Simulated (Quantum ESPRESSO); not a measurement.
# Calculated records

Some values are withheld and marked by numbers in brackets.

```
Ir(111): thickness series by an ASE script
1.0
     2.71529    0.00000    0.00000
     1.35765    2.35151    0.00000
     0.00000    0.00000   30.51918
Ir
8
Direct
  0.66667 0.66667 0.24575
  0.00000 0.00000 0.31839
  0.33333 0.33333 0.39103
  0.66667 0.66667 0.46368
  0.00000 0.00000 0.53632
  0.33333 0.33333 0.60897
  0.66667 0.66667 0.68161
  0.00000 0.00000 0.75425
# method: plane-wave DFT, PBE, GBRV ultrasoft pseudopotentials (and 1 further level or step)
# program: Quantum ESPRESSO 7.5
# settings of one run: cutoff 40 Ry, smearing, Marzari-Vanderbilt smearing, smearing width 0.02 Ry, SCF threshold 1.00e-7, metal on, maxstep 100, builder fcc111, a 3.84, (3, 4, 5, 6, 7, 8) layers, vacuum 7.5, k 12, k2 12, gbrv-pbe-1.5 potentials, 12×12×1 k-mesh, assume isolated esm, esm bc bc1
# cost: 2 runs, 16 min in all on 4 MPI ranks of Arm Neoverse V2, shared host (the runs of this entry)
# notes: The slabs are cut from the bulk at the tabulated lattice constant and not relaxed; the surface energy comes from a straight line through the energies of all but the thinnest slab. Spin-orbit coupling is left out; depending on the atoms that carry the levels of interest, it can split and shift them by tenths of an eV to an eV or more.
# work function of the thickest slab, PBE, GBRV ultrasoft: [1]
# unrelaxed surface energy, PBE, GBRV ultrasoft: 2.22 J/m²
# work function of the thickest slab, LDA, GBRV ultrasoft: 5.87 eV
# unrelaxed surface energy, LDA, GBRV ultrasoft: 2.93 J/m²
```

**Question.** What are the withheld values?

[1] work function of the thickest slab, PBE, GBRV ultrasoft (Ir(111)): 5.50 eV. The thickest slab gives a work function of 5.50 eV and the series an unrelaxed surface energy of 2.22 J/m² (PBE, GBRV ultrasoft).

[Logs are printed without paths, hosts, clocks, repeated set-up lines and the standing remarks that a program may print on its own settings, such as how far it seeks lower states.]

[Hosts, paths, dates, database ids (printed as entryN), source tags and the programs' standing remarks are cut or masked in the printed files.]

[Maps of the electrostatic potential energy from the unnamed code leave out the sawtooth potential of an applied field or a dipole correction, so their vacuum need not be flat; planar profiles and work functions include it.]
